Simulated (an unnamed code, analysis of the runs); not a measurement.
## Scatterers in a linear Au chain

Which defect blocks the current most, and in which spin?

Calculated with the unnamed code; DFT LDA, plane waves, PAW; relaxation of a chain's period, in the first sound run; inputs show where later runs differ.

This is a report of a sequence of runs, with most program output left out.

### 1. Set-up

The cell holds 1 atom: 1 Au. Its edges and angles: a = 7.500 Å, b = 7.500 Å, c = 2.530 Å, α = 90.0°, β = 90.0°, γ = 90.0°. Vacuum lies along a and b. The structure's axis is c.

### 2. Relaxing the period

Band widths follow the bond lengths, so the chain is relaxed first. The atoms and the third cell vector are free; the box across stays fixed as vacuum. Moments are seeded so that a magnetic state can form if it lies lower. A Fermi-Dirac smearing is set since the result may be a metal. The pressure printed is a third of the stress's trace over the whole box, vacuum included; only the stress along the axis is relaxed.

The input, input.yaml:

```yaml
crystal:
  lattice:
    - [7.5, 0.0, 0.0]
    - [0.0, 7.5, 0.0]
    - [0.0, 0.0, 2.5296]
  atoms:
    - { symbol: Au, position: [0.5, 0.5, 0.0], spin: 0.5 }
magnetization:
  spin_polarized: true
kpoints:
  mp_grid: { grid: [1, 1, 32] }
scf:
  occupations: { method: fermi_dirac, width: 0.05 }
hamiltonian:
  xc: lda
relax:
  cell: { fix: [a, b, alpha, beta, gamma] }
  max_steps: 60
```

Run with:

```console
$ dft run input.yaml --threads 4 --pin off --max-ram 8192MiB --backend cpu --events-out ev --progress --plain --runs-dir out
```

The job ended after 3.3 s (4 threads of Intel Xeon Platinum 8375C at 2.90GHz (Ice Lake), shared host; peak memory 0.44 GiB; 11 s of CPU time).

Step by step:

```csv
step,energy less that of the first step (eV),largest force component (eV/Å),pressure (GPa),volume (Å³)
1,0.0000,0.0000,-0.39,142.29
2,-0.0072,0.0000,-0.07,140.20
3,-0.0072,0.0000,-0.05,140.06
4*,-0.0071,0.0000,-0.05,140.06
```

Relaxation steps marked * repeat the geometry before them on a plane-wave basis chosen anew for their cell, so energy and pressure can jump there.

```csv
cell as run,before,after,change
c (Å),2.530,2.490,-1.6 %
```

Final coordinates:

```cif
data_structure
_symmetry_space_group_name_H-M 'P 1'
_symmetry_Int_Tables_number 1
_cell_length_a 7.5000
_cell_length_b 7.5000
_cell_length_c 2.4900
_cell_angle_alpha 90.000
_cell_angle_beta 90.000
_cell_angle_gamma 90.000
_cell_volume 140.06
loop_
_atom_site_label
_atom_site_type_symbol
_atom_site_fract_x
_atom_site_fract_y
_atom_site_fract_z
_atom_site_occupancy
Au1 Au 0.50000 0.50000 0.00000 1
```

This step gave:

- energy at zero smearing: -12862.7371 eV
- cell length along the wire: 2.490 Å

The cell's length comes to 2.490 Å with no moment.

### 3. Bands of the perfect wire

This step: DFT LDA, plane waves, PAW; channels and complex bands of a perfect chain (unnamed code).

At the relaxed period the Bloch states of the perfect chain are found at each energy: those that move forward count the open channels, and those that decay describe how a disturbance dies away inside the wire itself. An energy step of 0.035 eV is under the 0.039 eV that the program asks for its thermal average at 300 K.

The input, input.yaml:

```yaml
crystal:
  lattice:
    - [7.5, 0.0, 0.0]
    - [0.0, 7.5, 0.0]
    - [0.0, 0.0, 2.489953938]
  atoms:
    - { symbol: Au, position: [0.5, 0.5, 0.0] }
kpoints:
  mp_grid: { grid: [1, 1, 33] }
scf:
  occupations: { method: fermi_dirac, width: 0.05 }
hamiltonian:
  xc: lda
output:
  transmission:
    e_range: [-2, 2]
    de: 0.035
    kmesh: [1, 1]
    reduced_basis: true
    leads: [[0, 0]]
```

Wall time 6 s (4 threads); peak memory 0.51 GiB.

This step gave:

* energy at zero smearing: -12862.7393 eV
* channels at the energy nearest the Fermi level, one spin: 3
* conductance of the lead as this run defines it: 2.214 G₀
* band gap: 0 eV

Table of open channels of the lead, one spin by energy, zero at the Fermi level:

```csv
energy (eV),"open channels of the lead, one spin"
-2.000,3
-1.790,3
-1.615,5
-1.405,5
-1.195,6
-0.985,6
-0.810,4
-0.600,4
-0.390,4
-0.215,4
-0.005,3
0.205,1
0.415,1
0.590,1
0.800,1
1.010,1
1.185,1
1.395,1
1.605,1
1.815,1
```

The slowest values at each energy, most degenerate partners merged, listed up to 1.5 1/Å. Table of Im kz of the slowest decaying states by energy, zero at the Fermi level:

```csv
energy (eV),decay 1 (Å⁻¹),decay 2 (Å⁻¹),decay 3 (Å⁻¹),decay 4 (Å⁻¹)
-2.0000,0.508,0.536,0.539,1.49
-1.7550,0.277,0.282,0.399,1.47
-1.5100,0.240,1.45,1.45,-
-1.2650,1.43,1.43,-,-
-0.9850,1.40,1.40,-,-
-0.7400,0.430,0.430,1.38,1.38
-0.4950,0.581,0.581,1.36,1.36
-0.2500,0.682,0.682,1.33,1.34
-0.0050,0.196,0.758,0.758,1.31
0.2400,0.153,0.308,0.818,0.818
0.4850,0.213,0.386,0.867,0.867
0.7650,0.257,0.454,0.914,0.914
1.0100,0.285,0.503,0.949,0.949
1.2550,0.305,0.544,0.980,0.980
1.5000,0.319,0.578,1.01,1.01
1.7450,0.328,0.608,1.03,1.03
```

By hand: the program gives 3.0493 × 10^14 S/m² over the cell's cross-section of 56.25 Å² = 5.625 × 10^-19 m², so one cell conducts 1.715 × 10^-4 S. Divided by G0 = 2e²/h = 7.748 × 10^-5 S this is 2.21 G0, a resistance of 5.83 kΩ.

At the computed energy nearest the Fermi level there are 3 channels a spin, and the thermal average gives 2.21 G₀.

### 4. Relaxing the junction, 14 atoms, defect Li placed at the side, bridge site

This step: DFT LDA, plane waves, PAW; relaxation of a junction in a chain, ends held (unnamed code).

System of this step: linear Au chain, Li placed at the side, bridge site. The cell holds 14 atoms: 13 Au and 1 Li. Cell: a = 7.500 Å, b = 7.500 Å, c = 32.369 Å, α = 90.0°, β = 90.0°, γ = 90.0°. Regions: held atoms, 7 atoms (7 Au); free atoms, 7 atoms (6 Au and 1 Li). Vacuum lies along a and b. The structure's axis is c.

7 atoms at the defect are free to relax, while 7 stay where the perfect chain has them, so that the ends still repeat as a lead.

The input, input.yaml:

```yaml
crystal:
  lattice:
    - [7.5, 0.0, 0.0]
    - [0.0, 7.5, 0.0]
    - [0.0, 0.0, 32.3694011946]
  atoms:
    - { symbol: Au, position: [0.5, 0.5, 0.0] }
    - { symbol: Au, position: [0.5, 0.5, 0.076923077] }
    - { symbol: Au, position: [0.5, 0.5, 0.153846154] }
    - { symbol: Au, position: [0.5, 0.5, 0.230769231] }
    - { symbol: Au, position: [0.5, 0.5, 0.307692308] }
    - { symbol: Au, position: [0.5, 0.5, 0.384615385] }
    - { symbol: Au, position: [0.5, 0.5, 0.461538462] }
    - { symbol: Au, position: [0.5, 0.5, 0.538461538] }
    - { symbol: Au, position: [0.5, 0.5, 0.615384615] }
    - { symbol: Au, position: [0.5, 0.5, 0.692307692] }
    - { symbol: Au, position: [0.5, 0.5, 0.769230769] }
    - { symbol: Au, position: [0.5, 0.5, 0.846153846] }
    - { symbol: Au, position: [0.5, 0.5, 0.923076923] }
    - { symbol: Li, position: [0.5, 0.796886888, 0.5006124] }
kpoints:
  mp_grid: { grid: [1, 1, 2] }
scf:
  occupations: { method: fermi_dirac, width: 0.05 }
hamiltonian:
  xc: lda
relax:
  constraints: [{ sites: [0, 1, 2, 3, 10, 11, 12] }]
  f_tol: 0.03
  max_steps: 40
```

Wall time 61 s (4 threads); peak memory 2.5 GiB.

Step by step:

```csv
step,energy less that of the first step (eV),largest force component (eV/Å)
1,0.0000,0.3814
2,-0.0389,0.1479
3,-0.1709,0.3542
4,-0.4448,0.3792
5,-0.6130,0.2212
6,-0.6828,0.0759
7,-0.7162,0.0471
8,-0.7259,0.0722
9,-0.7315,0.0826
10,-0.7326,0.0439
11,-0.7328,0.0086
```

The run keeps the 2 symmetry operations that it works with, so distortions that break them were not tested.

The atoms that moved most (Å):

```csv
atom,dx,dy,dz,length
Li14,0.000,-0.870,-0.022,0.871
Au5,0.000,-0.843,-0.072,0.846
Au10,0.000,-0.840,0.072,0.843
Au7,0.000,-0.690,-0.078,0.695
Au8,0.000,-0.690,0.075,0.694
Au9,0.000,-0.132,0.104,0.169
Au6,0.000,-0.127,-0.107,0.166
```

Final coordinates:

```cif
data_structure
_symmetry_space_group_name_H-M 'P 1'
_symmetry_Int_Tables_number 1
_cell_length_a 7.5000
_cell_length_b 7.5000
_cell_length_c 32.3694
_cell_angle_alpha 90.000
_cell_angle_beta 90.000
_cell_angle_gamma 90.000
_cell_volume 1820.78
loop_
_atom_site_label
_atom_site_type_symbol
_atom_site_fract_x
_atom_site_fract_y
_atom_site_fract_z
_atom_site_occupancy
Au1 Au 0.50000 0.50000 0.00000 1
Au2 Au 0.50000 0.50000 0.07692 1
Au3 Au 0.50000 0.50000 0.15385 1
Au4 Au 0.50000 0.50000 0.23077 1
Au5 Au 0.50000 0.38756 0.30546 1
Au6 Au 0.50000 0.48303 0.38131 1
Au7 Au 0.50000 0.40794 0.45911 1
Au8 Au 0.50000 0.40804 0.54077 1
Au9 Au 0.50000 0.48234 0.61861 1
Au10 Au 0.50000 0.38794 0.69452 1
Au11 Au 0.50000 0.50000 0.76923 1
Au12 Au 0.50000 0.50000 0.84615 1
Au13 Au 0.50000 0.50000 0.92308 1
Li14 Li 0.50000 0.68085 0.49993 1
```

Numbers from this step:

| Item | Value |
| --- | --- |
| energy at zero smearing | -167420.2606 eV |

The largest force component on a free atom ends at 0.009 eV/Å, under the limit of 0.03. Li ends nearest to Au at 2.44 Å and Au at 2.44 Å. 4 atoms of the wire itself, hydrogen apart, moved by over 0.45 Å, up to 0.85 Å.

### 5. Transmission, 14 atoms, defect Li placed at the side, bridge site

This step: DFT LDA, plane waves, PAW; transmission of a junction in a chain (unnamed code).

The cell is now read as a scatterer between two semi-infinite leads, named by two sites one period apart. The scattering states in its self-consistent potential are matched to the leads' states at each energy. One point across is taken, as for a wire in vacuum.

The input, input.yaml:

```yaml
crystal:
  lattice:
    - [7.5, 0.0, 0.0]
    - [0.0, 7.5, 0.0]
    - [0.0, 0.0, 32.3694011946]
  atoms:
    - { symbol: Au, position: [0.5, 0.5, 0.0] }
    - { symbol: Au, position: [0.5, 0.5, 0.076923077] }
    - { symbol: Au, position: [0.5, 0.5, 0.153846154] }
    - { symbol: Au, position: [0.5, 0.5, 0.230769231] }
    - { symbol: Au, position: [0.5, 0.3875559744, 0.3054599027] }
    - { symbol: Au, position: [0.5, 0.4830258774, 0.3813120336] }
    - { symbol: Au, position: [0.5, 0.4079366909, 0.459113842] }
    - { symbol: Au, position: [0.5, 0.4080356029, 0.5407721723] }
    - { symbol: Au, position: [0.5, 0.4823430539, 0.6186067224] }
    - { symbol: Au, position: [0.5, 0.38794029, 0.6945189426] }
    - { symbol: Au, position: [0.5, 0.5, 0.769230769] }
    - { symbol: Au, position: [0.5, 0.5, 0.846153846] }
    - { symbol: Au, position: [0.5, 0.5, 0.923076923] }
    - { symbol: Li, position: [0.5, 0.6808526686, 0.4999258489] }
kpoints:
  mp_grid: { grid: [1, 1, 4] }
scf:
  occupations: { method: fermi_dirac, width: 0.05 }
hamiltonian:
  xc: lda
output:
  transmission:
    e_range: [-2, 2]
    de: 0.035
    kmesh: [1, 1]
    reduced_basis: true
    leads: [[12, 0]]
  dos: { projected: true, e_range: [-4, 3] }
  write_potential: true
  write_density: true
  volumetric_format: npy
  elf: true
```

Elapsed: 47 s, on 4 threads; peak memory 3.1 GiB.

This step gave:

- energy at zero smearing: -167420.2239 eV
- transmission at the energy nearest the Fermi level, one spin: 0.9329
- step of the lead's Hamiltonian: 16.5 meV
- conductance of the junction: 0.9475 G₀

Table of transmission, one spin by energy, zero at the Fermi level:

energy (eV), transmission, one spin and a bar from the least value:
```
    -2.00       2.33 #########################
    -1.90       1.85 ##################
    -1.86       2.64 #############################
    -1.79       1.96 ###################
    -1.69       1.98 ###################
    -1.58       1.96 ###################
    -1.48       2.04 ####################
    -1.41       2.26 ########################
    -1.37       2.07 #####################
    -1.23       2.38 #########################
    -1.12       2.20 #######################
    -1.02       2.29 ########################
    -0.98       2.66 #############################
    -0.92       1.96 ###################
    -0.81       2.60 ############################
    -0.74       2.70 ##############################
    -0.70       2.67 ##############################
    -0.60       2.01 ####################
    -0.49       1.23 ########
    -0.39       1.05 ######
    -0.28       1.01 #####
    -0.18       1.01 #####
    -0.07       0.92 ####
    -0.01       0.93 ####
     0.07       1.00 #####
     0.17       1.00 #####
     0.28       0.99 #####
     0.38       0.99 #####
     0.48       0.99 #####
     0.59       0.99 #####
     0.69       0.99 #####
     0.80       1.00 #####
     0.91       1.00 #####
     1.01       0.99 #####
     1.11       0.98 #####
     1.22       0.95 ####
     1.36       0.91 ####
     1.47       0.86 ###
     1.57       0.81 ##
     1.68       0.77 ##
     1.78       0.72 #
     1.89       0.68 #
     1.99       0.65
```

Table of open channels of the lead, one spin by energy, zero at the Fermi level:

```csv
energy (eV),"open channels of the lead, one spin"
-2.000,3
-1.895,3
-1.790,3
-1.685,3
-1.615,5
-1.510,5
-1.405,5
-1.300,6
-1.195,6
-1.090,6
-0.985,6
-0.915,4
-0.810,4
-0.705,4
-0.600,4
-0.495,4
-0.390,4
-0.285,4
-0.215,4
-0.110,3
-0.005,3
0.100,1
0.205,1
0.310,1
0.415,1
0.485,1
0.590,1
0.695,1
0.800,1
0.905,1
1.010,1
1.115,1
1.185,1
1.290,1
1.395,1
1.500,1
1.605,1
1.710,1
1.815,1
1.885,1
```

Projected DOS an atom over height of the atomic layer and energy from the Fermi level. Layers: Au Au Au Au Au Au Au Li Au Au Au Au Au Au (hydrogen named only where alone); broadened by a Gaussian of 0.15 eV, since few k-points sample the long cell.

Values in states/eV, 22 rows by 14 columns, each cell a mean:
```
0.28 0.15 0.08 0.24 0.26 0.17 0.13 0.00 0.13 0.17 0.26 0.24 0.08 0.15
0.20 0.14 0.11 0.19 0.21 0.17 0.11 0.00 0.11 0.17 0.21 0.19 0.11 0.14
0.14 0.18 0.19 0.15 0.24 0.26 0.09 0.00 0.09 0.26 0.24 0.15 0.19 0.18
0.26 0.17 0.21 0.22 0.22 0.28 0.10 0.00 0.11 0.28 0.22 0.22 0.21 0.18
0.31 0.27 0.28 0.26 0.24 0.24 0.13 0.00 0.13 0.24 0.24 0.26 0.28 0.28
1.20 1.32 1.17 0.76 0.48 0.27 0.21 0.00 0.21 0.27 0.48 0.76 1.18 1.32
2.48 2.82 2.91 2.13 1.08 0.55 0.25 0.01 0.25 0.56 1.10 2.15 2.91 2.81
1.70 2.02 2.89 3.18 2.27 1.49 0.56 0.01 0.57 1.53 2.30 3.19 2.88 2.01
2.38 2.05 2.19 3.07 3.88 3.46 1.22 0.01 1.23 3.51 3.90 3.06 2.19 2.07
4.27 4.40 4.91 4.61 4.98 4.55 1.60 0.02 1.60 4.55 4.98 4.61 4.90 4.40
6.35 6.37 6.69 6.51 5.39 6.12 2.00 0.02 2.00 6.19 5.40 6.53 6.69 6.37
6.43 6.29 6.10 6.60 6.02 8.11 2.48 0.02 2.50 8.11 6.03 6.59 6.10 6.29
5.20 4.97 4.06 3.56 4.22 4.48 3.81 0.14 3.83 4.40 4.18 3.55 4.06 4.97
1.85 2.16 1.29 1.67 2.47 2.24 7.41 0.22 7.45 2.20 2.45 1.66 1.30 2.16
0.98 1.09 0.99 1.26 2.19 1.57 6.80 0.09 6.79 1.56 2.18 1.26 0.99 1.09
1.34 0.93 1.17 1.40 2.06 1.76 4.56 0.19 4.52 1.76 2.05 1.41 1.17 0.93
1.52 0.99 1.34 1.80 1.95 2.08 2.41 0.13 2.40 2.08 1.95 1.79 1.34 0.99
0.92 1.61 1.97 1.82 1.69 1.63 1.71 0.03 1.71 1.62 1.68 1.82 1.97 1.61
2.19 2.35 2.21 1.46 1.04 1.16 2.72 0.02 2.71 1.15 1.03 1.46 2.21 2.35
2.04 1.95 1.21 0.82 0.73 0.76 2.05 0.02 2.04 0.75 0.72 0.83 1.21 1.96
0.39 0.40 0.28 0.37 0.46 0.50 0.92 0.01 0.91 0.50 0.45 0.37 0.28 0.40
0.34 0.15 0.25 0.40 0.55 0.69 0.81 0.01 0.80 0.69 0.55 0.39 0.25 0.15
```
Columns: height of the atomic layer (Å) from 0 to 29.9 (not evenly spaced); rows upwards: energy from the Fermi level (eV) from -3.98 to 1.47.

Valence density in the cb plane at fractional x = 0.500, with atoms of Au and Li within 0.2 Å of it. It is the smooth field of the valence electrons, not physical close to the nuclei.

Values in e/Å³, 11 rows by 16 columns, each cell a mean:
```
 0  0  0  0  0  0  0  0  0  0  0  0  0  0  0  0
 0  0  0  0  0  0  0  0  0  0  0  0  0  0  0  0
 0  0  0  0  0  0  0  0  1  0  0  0  0  0  0  0
 0  0  0  0  0  0  0  0  3  1  0  0  0  0  0  0
 4  0  0  0  2  2  0  0  0  0  0  0  3  1  0  0
 9  1  3  1  6  8  1  5  1  2  4  1 10  4  1  3
 2  1 11  2  2  3  1 11  2  4  9  1  4  2  4  9
 0  0  4  1  0  0  0  3  1  1  2  0  0  0  2  4
 0  0  0  0  0  0  0  0  0  0  0  0  0  0  0  0
 0  0  0  0  0  0  0  0  0  0  0  0  0  0  0  0
 0  0  0  0  0  0  0  0  0  0  0  0  0  0  0  0
```
Columns run along c (16.0 Å, from fractional 0.23 to 0.73 of the cell), rows up along b (7.5 Å). Atoms in or near the plane, at fractional coordinates: Au at (0.31, 0.39), Au at (0.38, 0.48), Au at (0.46, 0.41), Au at (0.54, 0.41), Au at (0.62, 0.48), Au at (0.69, 0.39), Li at (0.50, 0.68).

ELF in the cb plane at fractional x = 0.500, with atoms of Au and Li within 0.2 Å of it. It is the smooth field of the valence electrons, not physical close to the nuclei.

Ten even steps from '0' (0.01 × 1e-1) to '9' (9.94 × 1e-1), each cell a mean:
```
00000000000000000000000000000000000000000000
00000000000000000000000000000000000000000000
00000000000000000000000000000000000000000000
11000000000000000000000010000000000000000000
11100000000011110001100585001000011110000000
22210000000122221001201998102100122221000000
33211011101223321112320796023211123321101110
44321122211234432123441131144321234432112221
55422233221245542123444212444321245542123332
76422344332356653234444333444432356653233443
65423455432357653235654323456532357753234554
54323567532345543235775323577532345543235765
43322566532234432235664223466532234432235665
32212455421223322224553222455422223322134554
21111344321122221123332212333321122221123443
10001233211011110112222111222211011110112332
00001122210000000011111000111100000000012221
00000111100000000000110000010000000000001111
00000000000000000000000000000000000000000000
00000000000000000000000000000000000000000000
```
Columns run along c (16.0 Å, from fractional 0.23 to 0.73 of the cell), rows up along b (7.5 Å). Atoms in or near the plane, at fractional coordinates: Au at (0.31, 0.39), Au at (0.38, 0.48), Au at (0.46, 0.41), Au at (0.54, 0.41), Au at (0.62, 0.48), Au at (0.69, 0.39), Li at (0.50, 0.68).

Electrostatic potential energy in the cb plane at fractional x = 0.500, with atoms of Au and Li within 0.2 Å of it. With pseudopotentials it is smooth inside the atoms' cores, unlike the true potential.

Values in eV, 11 rows by 16 columns, each cell a mean:
```
  3   3   3   3   3   3   2   1   0   0   1   2   3   3   3   3
  3   3   3   3   3   2   2   0  -3  -2   0   2   3   3   3   3
  3   3   3   3   3   2   2  -1 -14 -10   0   2   2   3   3   3
 -2   2   3   3   0   0   2  -1 -26 -18   0   1   0   1   3   3
-36  -2   0   1 -22 -25  -1  -4  -8  -6  -3  -2 -30 -14   1   0
-48 -10 -30 -10 -41 -45 -11 -40 -14 -21 -37 -12 -50 -32 -15 -27
-24 -16 -51 -25 -24 -28 -17 -51 -24 -33 -49 -10 -34 -18 -34 -49
  1  -6 -38 -13   0   0  -4 -30  -8 -14 -27  -1  -1   0 -20 -34
  3   2  -2   1   3   3   2  -1   1   0  -1   2   3   3   0  -2
  3   3   3   3   3   3   2   2   2   2   2   2   3   3   3   3
  3   3   3   3   3   3   2   2   1   1   2   2   3   3   3   3
```
Columns run along c (16.0 Å, from fractional 0.23 to 0.73 of the cell; values clipped at the 3rd and 97th percentile), rows up along b (7.5 Å). Atoms in or near the plane, at fractional coordinates: Au at (0.31, 0.39), Au at (0.38, 0.48), Au at (0.46, 0.41), Au at (0.54, 0.41), Au at (0.62, 0.48), Au at (0.69, 0.39), Li at (0.50, 0.68).

By hand: the program gives 1.3051 × 10^14 S/m² over the cell's cross-section of 56.25 Å² = 5.625 × 10^-19 m², so one cell conducts 7.341 × 10^-5 S. Divided by G0 = 2e²/h = 7.748 × 10^-5 S this is 0.947 G0, a resistance of 13.6 kΩ.

The conductance is 0.947 G₀, with 3 channels a spin open in the lead. The lead's Hamiltonian steps by 16.5 meV, which the program lets pass, though it counts in the error estimate.

### 6. Landauer integrals, 14 atoms

This step: Landauer integrals over the computed T(E), interpolated linearly between its energies (analysis of the runs above).

Conductance and thermopower are moments of T(E) over the thermal window; sliding the window along E stands for a gate that leaves T(E) rigid.

This step gave:

```
conductance at 300 K, interpolated from T(E) : 0.9470 G₀
thermopower at 300 K                         : -3.411 μV/K
Lorenz number over L0                        : 1.014
```

T(E) held rigid; rough near sharp steps of T(E). The conductance at 300 K by shift of the leads' level:

```csv
shift of the leads' level (eV),conductance at 300 K (G₀)
-1.65,1.98
-1.55,1.98
-1.45,2.13
-1.40,2.16
-1.30,2.19
-1.20,2.29
-1.10,2.24
-1.05,2.29
-0.95,2.13
-0.85,2.36
-0.75,2.64
-0.65,2.35
-0.60,1.99
-0.50,1.31
-0.40,1.07
-0.30,1.02
-0.20,0.995
-0.15,0.965
-0.05,0.932
0.05,0.975
0.15,0.996
0.20,0.994
0.30,0.988
0.40,0.986
0.50,0.987
0.60,0.990
0.65,0.992
0.75,0.997
0.85,0.999
0.95,0.997
1.05,0.988
1.10,0.981
1.20,0.958
1.30,0.927
1.40,0.889
1.45,0.868
1.55,0.823
1.65,0.778
```

T(E) held rigid; rough near sharp steps of T(E). Table of thermopower at 300 K by shift of the leads' level:

```csv
shift of the leads' level (eV),thermopower at 300 K (μV/K)
-1.6,-0.0958
-1.4,0.650
-1.2,1.52
-1.0,4.73
-0.8,-7.81
-0.6,27.8
-0.4,7.96
-0.2,3.08
0.0,-3.41
0.2,0.346
0.4,0.0693
0.6,-0.314
0.8,-0.188
1.0,0.664
1.2,2.04
1.4,3.39
1.6,4.14
```

The two levels move by half the bias each and T(E) is held rigid. Current from the zero-bias T(E) against bias:

```csv
bias (V),current from the zero-bias T(E) (μA)
0.000,0
0.100,7.36
0.200,14.8
0.300,22.3
0.400,30.0
0.500,37.7
0.600,45.5
0.700,53.3
0.800,61.2
0.900,69.3
1.000,77.8
1.100,87.3
1.200,98.0
1.300,110
1.400,124
1.500,138
1.600,152
1.700,165
1.800,178
1.900,190
2.000,202
```

By hand, Mott's formula: S = −(π²k²T/3e) d ln T/dE, and π²k²T/3e = 7.33 μV/K × eV at 300 K. The computed T is 0.922 at -0.075 eV and 0.999 at +0.065 eV, so d ln T/dE ≈ 0.574 per eV and S ≈ -4.21 μV/K, against -3.41 from the integrals.

The thermopower is -3.41 μV/K. The Lorenz ratio is 1.01, where the Wiedemann-Franz law gives 1. Moving the level by up to 0.1 eV either way gives -3.6 to 2.5 μV/K.

(Part 1 of 3 ends here.)

[Logs are printed without paths, hosts, clocks, repeated set-up lines and the standing remarks that a program may print on its own settings, such as how far it seeks lower states.]

[Hosts, paths, dates, database ids (printed as entryN), source tags and the programs' standing remarks are cut or masked in the printed files.]
